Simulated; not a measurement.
# Pb2C (model cell, started as cuprite): following an unstable mode

Which phase does Pb2C (model cell, started as cuprite) fall into along its unstable mode, and how much energy does it gain?

Method: DFT PBEsol, scalar-relativistic, plane waves, PAW.

The structure was built from a prototype and need not be the compound's stable phase.

## (1) Starting point

The structure is cubic, space group Pn-3m (No. 224). Conventional cell: a = 5.312 Å, b = 5.312 Å, c = 5.312 Å, α = 90.00°, β = 90.00°, γ = 90.00°. C has 4 Pb at 2.30 Å nearest. Nearest to Pb lie 2 C at 2.30 Å. Farther neighbours are not listed.

## (2) Response at finite wavevector

The cell comes from relaxations at this level that are not shown. Stability and thermal properties need the whole zone. Linear response on a 2×2×2 q mesh gives force constants as far as a supercell of that size would.

Input file input.yaml:

```yaml
crystal:
  lattice:
    - [5.3121165119, 0.0, 0.0]
    - [0.0, 5.3121165119, 0.0]
    - [0.0, 0.0, 5.3121165119]
  atoms:
    - { symbol: C, position: [0.0, 0.0, 0.0] }
    - { symbol: C, position: [0.5, 0.5, 0.5] }
    - { symbol: Pb, position: [0.25, 0.25, 0.25] }
    - { symbol: Pb, position: [0.75, 0.75, 0.25] }
    - { symbol: Pb, position: [0.75, 0.25, 0.75] }
    - { symbol: Pb, position: [0.25, 0.75, 0.75] }
kpoints:
  mp_grid: { grid: [6, 6, 6] }
hamiltonian:
  xc: pbesol
scf:
  occupations: { method: methfessel_paxton, width: 0.15 }
output:
  eigenvalues: true
phonons:
  method: dfpt
  qmesh: [2, 2, 2]
  temperatures: { t_max: 1000, t_step: 50 }
  qpath:
    path:
      - [[0.0, 0.0, 0.0], [0.0, 0.5, 0.0], [0.5, 0.5, 0.0], [0.0, 0.0, 0.0], [0.5, 0.5, 0.5], [0.0, 0.5, 0.0]]
      - [[0.5, 0.5, 0.5], [0.5, 0.5, 0.0]]
    npoints: 10
```

On the command line:

```bash
dft run input.yaml --threads 8 --pin off --max-ram 14336MiB --backend cpu --events-out ev --progress --plain --runs-dir out
```

Numbers of over 12 decimals in the logs are rounded to 6 here.

What it wrote:

```text
Warning: phonons: the dynamical matrix that this run interpolates holds no multipole term above the dipole-dipole one, and a site of this crystal is no centre of inversion, so its interpolated transverse optical and acoustic branches and sound speeds can stay off near Gamma, and the density of states and the thermodynamics with them. What a run solves at a wave vector of phonons.qpoints, Gamma apart, where the deck admits one, is free of this, and under fd what a larger phonons.supercell samples
Engine: dft, aarch64-unknown-linux-gnu
Pseudopotentials: kind: paw
Pseudopotential: C, paw, valence charge 4, recommended cutoff 420 eV (normal), C.paw
Pseudopotential: Pb, paw, valence charge 14, recommended cutoff 420 eV (normal), Pb.paw
Functional definition: PBEsol
  exchange = pbesol_x
  correlation = pbesol_c
Crystal: 6 atoms, lattice volume = 149.900 Å³
Basis set: ecut = 420 eV, 2945 PW (Γ), exchange–correlation on 72×72×72 points (8 copies of the dense FFT grid, shifted against one another)
Bands: 39, of which v1, the nominal top of the filled ones, is band 32 counted from 1 (31 counted from 0)
Symmetry: 48 space group operations
k-points: 20 of 216
Non-local potential: C, projectors of the file, l = 0: 2, l = 1: 2, l = 2: 1
Non-local potential: Pb, projectors of the file, l = 0: 2, l = 1: 2, l = 2: 2, l = 3: 2
PAW form: soft (Blöchl's): semilocal exchange-correlation on the pseudo side does not see the compensation charge
PAW frozen core: C, regenerated for the run's functional, and the local potential with it (the file was generated under x = pbe(κ = 0.804, μ = 0.219515), c = pbe(β = 0.066725))
PAW frozen core: Pb, regenerated for the run's functional, and the local potential with it (the file was generated under x = pbe(κ = 0.804, μ = 0.219515), c = pbe(β = 0.066725))
PAW one-centre angular grid: C, 110 points (default); XC on 64 Gauss nodes
PAW one-centre angular grid: Pb, 590 points (default); XC on 64 Gauss nodes
Initial density: superposition of atomic densities (neutral atoms: chi_scale 0, normalization atom), corrected by the library's trained network
Initial wavefunctions: pseudopotential atomic-orbital guess
Functional: x = pbesol(κ = 0.804, μ = 0.123457), c = pbesol(β = 0.046)
SCF iter   1: F=—  HF=-47504.247954 eV  |F-HF|=—  |Δ(HF+E_count)|=         —  Δρ=1.11e-2  dr2=3.35e-1  ethr=1.77e-3  ⟨swp⟩=9.7  Hψ=3668  notcnv=0
preconditioner: auto → Resta (q_TF=auto, 2.367 Å⁻¹)  ε∞=3.7  [insulator: Δε(μ)=0.137 eV  Ē_g=14.640 eV  σ=0.150 eV  W_gap=0.59  n_scr=32 (ndim 8)  ℏωp=24.3 eV  f_vac=0.000  D(μ)=3.03/eV (n_scr^D=18)  ε∞_Penn≈3.7]
SCF iter   2: F=—  HF=-47504.187937 eV  |F-HF|=—  |Δ(HF+E_count)|=   6.00e-2  S|Δr|=    0.00e0  Δρ=3.50e-3  dr2=3.39e-2  ethr=5.24e-4  ⟨swp⟩=1.6  Hψ=979  notcnv=0
preconditioner: auto → Kerker (q_TF=auto, 2.367 Å⁻¹)  [metal: Δε(μ)=0.020 eV  Ē_g=14.636 eV  σ=0.150 eV  W_gap=0.11  n_scr=32 (ndim 8)  ℏωp=24.3 eV  f_vac=0.000  D(μ)=4.08/eV (n_scr^D=26)]
SCF iter   3: F=—  HF=-47504.182442 eV  |F-HF|=—  |Δ(HF+E_count)|=   5.50e-3  S|Δr|=    0.00e0  Δρ=6.97e-4  dr2=3.67e-4  ethr=5.30e-5  ⟨swp⟩=2.0  Hψ=919  notcnv=0
SCF iter   4: F=—  HF=-47504.182615 eV  |F-HF|=—  |Δ(HF+E_count)|=   1.73e-4  S|Δr|=    0.00e0  Δρ=2.08e-4  dr2=1.30e-4  ethr=5.73e-7  ⟨swp⟩=2.6  Hψ=1112  notcnv=0
SCF iter   5: F=—  HF=-47504.182598 eV  |F-HF|=—  |Δ(HF+E_count)|=   1.70e-5  S|Δr|=    0.00e0  Δρ=3.15e-5  dr2=1.65e-6  ethr=2.04e-7  ⟨swp⟩=2.0  Hψ=938  notcnv=0
SCF iter   6: F=—  HF=-47504.182598 eV  |F-HF|=—  |Δ(HF+E_count)|=   7.14e-7  S|Δr|=    0.00e0  Δρ=8.13e-6  dr2=1.79e-7  ethr=2.58e-9  ⟨swp⟩=2.5  Hψ=1309  notcnv=0
SCF iter   7: F=—  HF=-47504.182598 eV  |F-HF|=—  |Δ(HF+E_count)|=   1.96e-8  S|Δr|=    0.00e0  Δρ=1.82e-6  dr2=5.80e-9  ethr=2.79e-10  ⟨swp⟩=2.0  Hψ=947  notcnv=0
SCF iter   8: F=—  HF=-47504.182598 eV  |F-HF|=—  |Δ(HF+E_count)|=   1.31e-9  S|Δr|=    0.00e0  Δρ=6.50e-7  dr2=9.28e-10  ethr=9.07e-12  ⟨swp⟩=3.4  Hψ=1638  notcnv=0
SCF iter   9: F=—  HF=-47504.182598 eV  |F-HF|=—  |Δ(HF+E_count)|=  1.46e-10  S|Δr|=    0.00e0  Δρ=1.11e-7  dr2=1.83e-11  ethr=1.45e-12  ⟨swp⟩=2.0  Hψ=932  notcnv=0
SCF iter  10: F=-47504.182598 eV  HF=-47504.182598 eV  |F-HF|=0.00e0  |Δ(HF+E_count)|=  7.28e-12  S|Δr|=    0.00e0  Δρ=3.84e-8  dr2=2.29e-12  ethr=1.00e-12  ⟨swp⟩=12.8  Hψ=4506  notcnv=0
SCF 1 converged in 10 iterations: F = -47504.182598 eV  dr2 = 2.29e-12
  greatest PAW one-centre occupation: 0.979 electrons in one spin orbital (limit 2), on the Pb atom at site 5 (counted from 0), in its partial waves of l = 2
Initial density: read from a saved state, or passed on in memory by an earlier SCF of this step, an earlier step, the calling program or the single point that the run made first
iter 1 solved again at ethr=2.26e-7 eV; its pass at ethr=3.10e-3 eV (dr2=1.45e-4 eV) is discarded
SCF iter   1: F=—  HF=-47504.182598 eV  |F-HF|=—  |Δ(HF+E_count)|=         —  Δρ=2.95e-7  dr2=1.55e-10  ethr=2.26e-7  ⟨swp⟩=4.2  Hψ=6143  notcnv=0
eigensolver tolerance schedule: the retry pair's looser diagonalisation over-reported the residual by 933522.66 of it (diagonalisation noise at an unbounded share of the residual, at the tolerance the schedule requests for it); recorded, not acted on — ethr = c·dr2/N_el stays at c = 1.0e-1
preconditioner: auto → Kerker (q_TF=auto, 2.367 Å⁻¹)  [metal: Δε(μ)=0.038 eV  Ē_g=14.638 eV  σ=0.150 eV  W_gap=0.21  n_scr=32 (ndim 8)  ℏωp=24.3 eV  f_vac=0.000  D(μ)=4.43/eV (n_scr^D=26)]
SCF iter   2: F=—  HF=-47504.182598 eV  |F-HF|=—  |Δ(HF+E_count)|=   8.07e-8  S|Δr|=    0.00e0  Δρ=1.51e-7  dr2=2.96e-11  ethr=1.00e-12  ⟨swp⟩=5.0  Hψ=2597  notcnv=0
SCF iter   3: F=—  HF=-47504.182598 eV  |F-HF|=—  |Δ(HF+E_count)|=  1.46e-11  S|Δr|=    0.00e0  Δρ=1.00e-7  dr2=1.32e-11  ethr=1.00e-12  ⟨swp⟩=7.5  Hψ=2448  notcnv=0
SCF iter   4: F=-47504.182598 eV  HF=-47504.182598 eV  |F-HF|=1.46e-11  |Δ(HF+E_count)|=  7.28e-12  S|Δr|=    0.00e0  Δρ=2.63e-8  dr2=1.09e-12  ethr=1.00e-12  ⟨swp⟩=2.5  Hψ=1519  notcnv=0
SCF 2 converged in 4 iterations: F = -47504.182598 eV  dr2 = 1.09e-12
phonons: the bands overlap, so this run is a metal and interpolates without the dipole-dipole term. If the crystal is really an insulator or semiconductor, its LO-TO splitting is missing
NSCF: frozen V_eff on 20 k-points
NSCF: frozen V_eff on 68 k-points
DFPT response loops at q = (0, 0, 0) (fractional): preconditioner auto → Kerker (q_TF=auto, 2.367 Å⁻¹) (partly filled bands, converged f_vac=0.000); β = 1.00, the filter's whole step (`scf.mixing.beta` (0.50) is not read by the response loops under this deck's `scf.mixing.preconditioner`; to damp them name `kerker` or `kerker_dos`, under which they read `scf.mixing.beta`, and type it under 1.00, their step now; both keys bind the ground state too); Broyden in place of MSR1
NSCF: frozen V_eff on 224 k-points
DFPT response loops at q = (0, 0, -0.5) (fractional): mixed as the last ones told, above
NSCF: frozen V_eff on 224 k-points
DFPT response loops at q = (0, -0.5, -0.5) (fractional): mixed as the last ones told, above
NSCF: frozen V_eff on 136 k-points
DFPT response loops at q = (-0.5, -0.5, -0.5) (fractional): mixed as the last ones told, above
SCF converged after 10 iterations
Stability not checked: this state was not tested for a lower state beside it, because cold or Methfessel-Paxton smearing, or corrected tetrahedra, fill the levels in a way that the test cannot read (fill_not_monotonic; see scf.lower_state_search)
Free energy (F): -47504.182598 eV
Harris-Foulkes:  -47504.182598 eV  (|F-HF|=0.00e0)
Internal energy: -47504.173435 eV  (E = F + TS)
E sigma→0 (E₀):  -47504.180308 eV
Entropy (-TS):   -0.009163 eV (-1.527 meV/atom)
Fermi energy:    9.055357 eV
--- Per-component energies (eV) ---
  E_band       = -222.457916
  E_kinetic    = 1321.132690
  E_local      = -4666.187050  (includes V_loc(G=0)·N_el)
  E_nonlocal   = 1465.544050
  E_hartree    = 1831.174273
  E_xc         = -964.257084
  E_vxc        = -640.720960  (∫ρ·V_xc dr)
  E_paw        = -41218.684579  (= ΣΔE_a)
  E_vpaw       = -1364.575349  (= ΣTr[D̂ρ^β])
  E_aug_tail   = 0.000177  (compensation charges beyond the density's cutoff)
  E_ewald      = -5273.186580
  E_core_change = 0.290667  (= ΣΔE_core)
  E_smearing   = -0.009163  (= −TS)
  E_closure    = 0.000000  (closes the sum)
  Σ components = -47504.182598   (vs F -47504.182598, Δ=0.00e0)
--- Band table (eV; the first three rows and the last of 20) ---
  k-point 0: bands = [... 28 lower, 5.6044, 6.4786, 6.4786, 10.4548, 10.4548, 10.4548, 10.8743, 10.8743, ... 3 higher]
  k-point 1: bands = [... 28 lower, 6.4486, 6.6575, 6.9642, 9.8998, 9.8998, 10.2469, 10.2534, 11.2753, ... 3 higher]
  k-point 2: bands = [... 28 lower, 7.1825, 7.6105, 8.2036, 9.0980, 9.5106, 9.5106, 9.6376, 11.0742, ... 3 higher]
  k-point 19: bands = [... 28 lower, 6.7560, 8.7619, 8.7619, 8.7619, 10.2924, 10.2924, 10.2924, 12.5108, ... 3 higher]
--- Phonons (Γ-DFPT): 2 representative perturbations + reference (Σ response iterations 7) ---
  ASR residual: 3.105e-5 → 0.000e0 eV/Å²; symmetrization residual: 1.555e-6 eV/Å²
  ASR residual per site (eV/Å²): 2.45e-5 2.45e-5 3.10e-5 3.10e-5 3.10e-5 3.10e-5
  Γ frequencies (cm⁻¹): -101.02 -101.02 -101.02 -76.38 -76.38 -76.38 -44.56 -44.56 -44.56 -41.34 -41.34 0.00 0.00 0.00 137.79 353.23 353.23 353.23
--- Phonons (arbitrary-q DFPT): 4 irreducible q on the 2×2×2 mesh ---
  q = [0.0000, 0.0000, 0.0000] (star 1, of the zone-centre solve; hermiticity 6.70e-7, symmetrization 8.71e-13): -101.02 -101.02 -101.02 -76.38 -76.38 -76.38 -44.56 -44.56 -44.56 -41.34 -41.34 0.00 0.00 0.00 137.79 353.23 353.23 353.23
  q = [0.0000, 0.0000, -0.5000] (star 3, 4 solved perturbations in 284 linear systems a pass and spin channel, the states on 112 of 216 k-point pairs; hermiticity 7.82e-7, symmetrization 9.69e-9): -84.21 -84.21 -52.34 -52.34 -50.85 -50.85 -49.27 -49.27 29.50 29.50 61.73 61.73 95.02 95.02 308.64 308.64 407.80 407.80
  q = [0.0000, -0.5000, -0.5000] (star 3, 4 solved perturbations in 284 linear systems a pass and spin channel, the states on 112 of 216 k-point pairs; hermiticity 5.10e-7, symmetrization 4.40e-9): -278.53 -278.53 -59.00 -59.00 -45.33 -45.33 -40.52 -40.52 28.03 28.03 42.88 42.88 86.94 86.94 275.92 275.92 383.61 383.61
  q = [-0.5000, -0.5000, -0.5000] (star 1, 2 solved perturbations in 108 linear systems a pass and spin channel, the states on 68 of 216 k-point pairs; hermiticity 4.53e-7, symmetrization 6.02e-9): -92.95 -92.95 -92.95 -40.72 -40.72 -40.72 -37.37 -37.37 30.57 30.57 30.57 139.85 253.06 253.06 253.06 341.96 341.96 341.96
  sum rule: each row above includes the acoustic sum rule's correction from the zone centre's row sums; it moved no ω² by more than (0.74 cm⁻¹)²
  mesh force constants: q→R imaginary residual 3.41e-17; ASR residual 3.105e-5 → 0.000e0 eV/Å²; symmetrization residual 6.217e-15 eV/Å²
  interpolated dispersion: 62 rows × 18 modes
  density of states and harmonic sums: on the 12×12×12 q-mesh, interpolated from the force constants of a 2×2×2 supercell (no non-analytic term)
  largest difference from the sums on the solved wave vectors: F 1.77e-1 eV, S 2.32e-4 and C_V 6.76e-5 eV/K
  zero-point energy: 0.104013 eV/cell   skipped modes (ω ≤ 0): 693, of them read as no rigid motion or as one in doubt: 690 (8.098e0 modes/cell left out, lowest -278.53 cm⁻¹)   left out of the sums: 4.50e-1 of the cell's modes: C_V's classical limit lies that fraction below 3 k_B per atom; for a crystal, a wire or a layer, F and S can be off by more, and a phonons.interpolated_qmesh denser along its periods is the remedy for the sampling
```

The job ended after 89 s (8 threads of Arm Neoverse V2, shared host; peak memory 2 GiB; 11 min of CPU time).

This step gave:

```
volume per atom                                         : 24.98 Å³
gap on the k-mesh                                       : 0 eV
sum-rule residual before enforcement                    : 3.10e-5 eV/Å²
lowest frequency on the path                            : -278.5 cm⁻¹
point group                                             : m-3m
highest frequency on the path or at a solved wavevector : 418.3 cm⁻¹
highest optical mode at the zone centre (no LO-TO term) : 353.2 cm⁻¹
lowest optical zone-centre mode                         : -101.0 cm⁻¹
lowest mode on the q mesh (acoustic modes at Γ apart)   : -278.5 cm⁻¹
```

Frequencies (cm⁻¹) solved at each irreducible wavevector; negative means imaginary. Frequencies by wavevector, by row:

```csv
q in reciprocal lattice units,star,mode 1,mode 2,mode 3,mode 4,mode 16,mode 17,mode 18
0 0 0,1,-101,-101,-101,-76.4,353.2,353.2,353.2
0 0 -0.5,3,-84.2,-84.2,-52.3,-52.3,308.6,407.8,407.8
0 -0.5 -0.5,3,-278.5,-278.5,-59,-59,275.9,383.6,383.6
-0.5 -0.5 -0.5,1,-93,-93,-93,-40.7,342,342,342
```

Interpolated from a 2×2×2 q mesh. The phonon branches at the labelled points (cm⁻¹):

```csv
point,branch 1,branch 2,branch 3,branch 4,branch 15,branch 16,branch 17,branch 18
Γ,-101,-101,-101,-76,138,353,353,353
halfway,-101,-101,-58,-54,186,350,382,382
X,-84,-84,-52,-52,309,309,408,408
halfway,-197,-197,-56,-56,276,276,403,403
M,-278,-278,-59,-59,276,276,384,384
halfway,-157,-153,-58,-54,206,326,393,398
Γ,-101,-101,-101,-76,138,353,353,353
halfway,-153,-119,-119,-51,158,377,378,378
R,-93,-93,-93,-41,253,342,342,342
halfway,-197,-136,-84,-59,177,351,358,407
X,-84,-84,-52,-52,309,309,408,408
jump to R,-93,-93,-93,-41,253,342,342,342
halfway,-178,-178,-79,-50,253,320,378,378
M,-278,-278,-59,-59,276,276,384,384
```

Symmetry leaves 4 wavevectors to solve. The lowest mode among them, the acoustic zeros apart, lies at q = (0, -0.5, -0.5) and is imaginary, 278.5i cm⁻¹, so the energy falls along it.

## (3) The mode frozen in, largest atomic shift 0 Å

The mode followed lies at Γ with frequency 101.0i cm⁻¹ and is 3-fold degenerate, one of the unstable modes though not the softest. At small amplitude the distorted cell has space group no. 67 by a symmetry search on the positions. The undistorted cell that holds it gives the zero of energy on the same k mesh.

input.yaml, the sections that differ from step 2:

```yaml
output:
  forces: true
  stress: true
  eigenvalues: true
# crystal, kpoints, hamiltonian, scf: as in step 2
# phonons: removed
```

What it wrote:

```text
[...]
Crystal: 6 atoms, lattice volume = 149.900 Å³
Basis set: ecut = 420 eV, 2945 PW (Γ), exchange–correlation on 72×72×72 points (8 copies of the dense FFT grid, shifted against one another)
Bands: 39, of which v1, the nominal top of the filled ones, is band 32 counted from 1 (31 counted from 0)
Symmetry: 48 space group operations
[...]
k-points: 20 of 216
[...]
k-point 0: bands = [... 28 lower, 5.6045, 6.4787, 6.4787, 10.4549, 10.4549, 10.4549, 10.8743, 10.8743, ... 3 higher]
  k-point 1: bands = [... 28 lower, 6.4487, 6.6575, 6.9642, 9.8999, 9.8999, 10.2469, 10.2534, 11.2753, ... 3 higher]
  k-point 2: bands = [... 28 lower, 7.1826, 7.6105, 8.2036, 9.0981, 9.5106, 9.5106, 9.6376, 11.0742, ... 3 higher]
  k-point 19: bands = [... 28 lower, 6.7561, 8.7619, 8.7619, 8.7619, 10.2925, 10.2925, 10.2925, 12.5108, ... 3 higher]
[key lines of the parts left out:]
SCF converged after 7 iterations
Free energy (F): -47504.182598 eV
Fermi energy:    9.055378 eV
P = ⅓ Tr σ = -0.0009 GPa (-0.009 kbar)
```

It took 1.2 s on 8 threads; peak memory 0.61 GiB; 7.5 s of CPU time.

Numbers from this step:

```
pressure                         : -8.56e-4 GPa
energy from the undistorted cell : 0 meV/atom
```

The run ends at a pressure of 0.00 GPa.

## (4) The mode frozen in, largest atomic shift 0.04 Å

The atoms are moved along the unstable eigenvector, the largest shift by 0.04 Å, with the cell fixed.

input.yaml, as its differences from that of step 3:

```diff
@@ -6,4 +6,4 @@
   atoms:
-    - { symbol: C, position: [0.0, 0.0, 0.0] }
-    - { symbol: C, position: [0.5, 0.5, 0.5] }
+    - { symbol: C, position: [0.0, -0.0075299553, 0.0] }
+    - { symbol: C, position: [0.5, 0.5075299553, 0.5] }
     - { symbol: Pb, position: [0.25, 0.25, 0.25] }
```

What it wrote:

```text
[...]
Crystal: 6 atoms, lattice volume = 149.900 Å³
Basis set: ecut = 420 eV, 2945 PW (Γ), exchange–correlation on 72×72×72 points (8 copies of the dense FFT grid, shifted against one another)
Bands: 39, of which v1, the nominal top of the filled ones, is band 32 counted from 1 (31 counted from 0)
Symmetry: 8 space group operations
[...]
k-points: 52 of 216
[...]
k-point 0: bands = [... 28 lower, 5.6853, 6.4773, 6.4889, 10.2896, 10.4571, 10.6385, 10.8676, 10.8725, ... 3 higher]
  k-point 1: bands = [... 28 lower, 6.4572, 6.6623, 6.9653, 9.8588, 9.8967, 10.2498, 10.3037, 11.2766, ... 3 higher]
  k-point 2: bands = [... 28 lower, 7.1830, 7.6170, 8.2038, 9.0882, 9.4563, 9.5222, 9.7046, 11.0757, ... 3 higher]
  k-point 51: bands = [... 28 lower, 6.7625, 8.6191, 8.7663, 8.9099, 10.1681, 10.2979, 10.4360, 12.5101, ... 3 higher]
[key lines of the parts left out:]
SCF converged after 7 iterations
Free energy (F): -47504.182835 eV
Fermi energy:    9.054643 eV
P = ⅓ Tr σ = 0.0211 GPa (0.211 kbar)
```

The job ended after 2.8 s (8 threads; peak memory 0.71 GiB).

Numbers from this step:

| Item | Value |
| --- | --- |
| pressure | 0.02106 GPa |
| energy from the undistorted cell | -0.241 meV/atom |

The energy, extrapolated to zero smearing, is -0.24 meV/atom against the undistorted cell.

The run ends at a pressure of 0.02 GPa, with forces up to 0.0047 eV/Å.

## (5) Energy along the mode, all amplitudes (two of the runs are shown above)

An imaginary frequency means negative curvature, so the energy should fall and then rise again as anharmonic terms take over.

This step gave:

```yaml
depth_at_the_lowest_point_sampled: 0.241 meV/atom
largest_atomic_shift_at_that_point: 0.04 Å
```

Energy from the parent against largest atomic shift:

```csv
largest atomic shift (Å),energy from the parent (meV/atom)
0.0000,0
0.0400,-0.241
0.0800,0.054
0.1400,2.77
0.2200,7.87
```

Displacement at unit largest shift by atom:

```csv
atom,x (Å),y (Å),z (Å),size
C1,0.00,-1.00,0.00,1.00
C2,0.00,1.00,0.00,1.00
Pb3,0.00,0.00,0.00,0.00
Pb4,0.00,0.00,0.00,0.00
Pb5,0.00,0.00,0.00,0.00
Pb6,0.00,0.00,0.00,0.00
```

The lowest of the steps tried is at 0.04 Å, 0.241 meV/atom below the parent; the bottom of the well need not coincide with a step.

(Part 1 of 2 ends here.)

[Logs are printed without paths, hosts, clocks, repeated set-up lines and the standing remarks that a program may print on its own settings, such as how far it seeks lower states.]

[Hosts, paths, dates, database ids (printed as entryN), source tags and the programs' standing remarks are cut or masked in the printed files.]
